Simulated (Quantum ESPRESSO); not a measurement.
# Energy and gap at +3 % biaxial strain: honeycomb InSb, 1 layer

How the rows were computed: Quantum ESPRESSO 7.5 driven by ASE, PBE, GBRV ultrasoft, ESM (bc1); atomic heights clamped; cell area 18.922 Å² at zero strain.

```tsv
strain (%)	energy (meV a cell)	gap on the mesh (eV)
−3	56.68	0.972
−1.5	13.61	0.826
0	0.00	0.697
+1.5	11.68	0.566
```

**Question.** What are energy and gap at +3 %, and how stiff is the sheet?

**Fit.** About zero, E'' = (13.61 + 11.68 − 2 × 0.00)/1.5² = 11.24 meV per %² and E' = (11.68 − 13.61)/3 = −0.64 meV per %. With E = A K ε², where K = (C11 + C22)/2 + C12 (C11 + C12 for a hexagonal sheet), K = 11.24 × 10/(2 × 18.922) × 16.02 = 48 N/m. The parabola gives E(+3 %) = 0.00 + 3 × (−0.64) + 4.5 × 11.24 = 48.6 meV. Continuing the last slope, the gap is 2 × 0.566 − 0.697 = 0.435 eV.

**Check.** E = 44.6 meV and the gap 0.415 eV. The parabola misses by +4.0 meV, too high, since bonds soften under tension. The gap's line misses by +0.020 eV.

**Limits.** Clamped heights stiffen sheets with several planes. Semilocal gap, no spin-orbit coupling.

Run time: 9 min on 2 MPI ranks of Arm Neoverse N1, shared host (Quantum ESPRESSO, whole script of 5 runs, PBE, InSb, k-mesh 12×12×1, cutoff 40 Ry).

[Logs are printed without paths, hosts, clocks, repeated set-up lines and the standing remarks that a program may print on its own settings, such as how far it seeks lower states.]
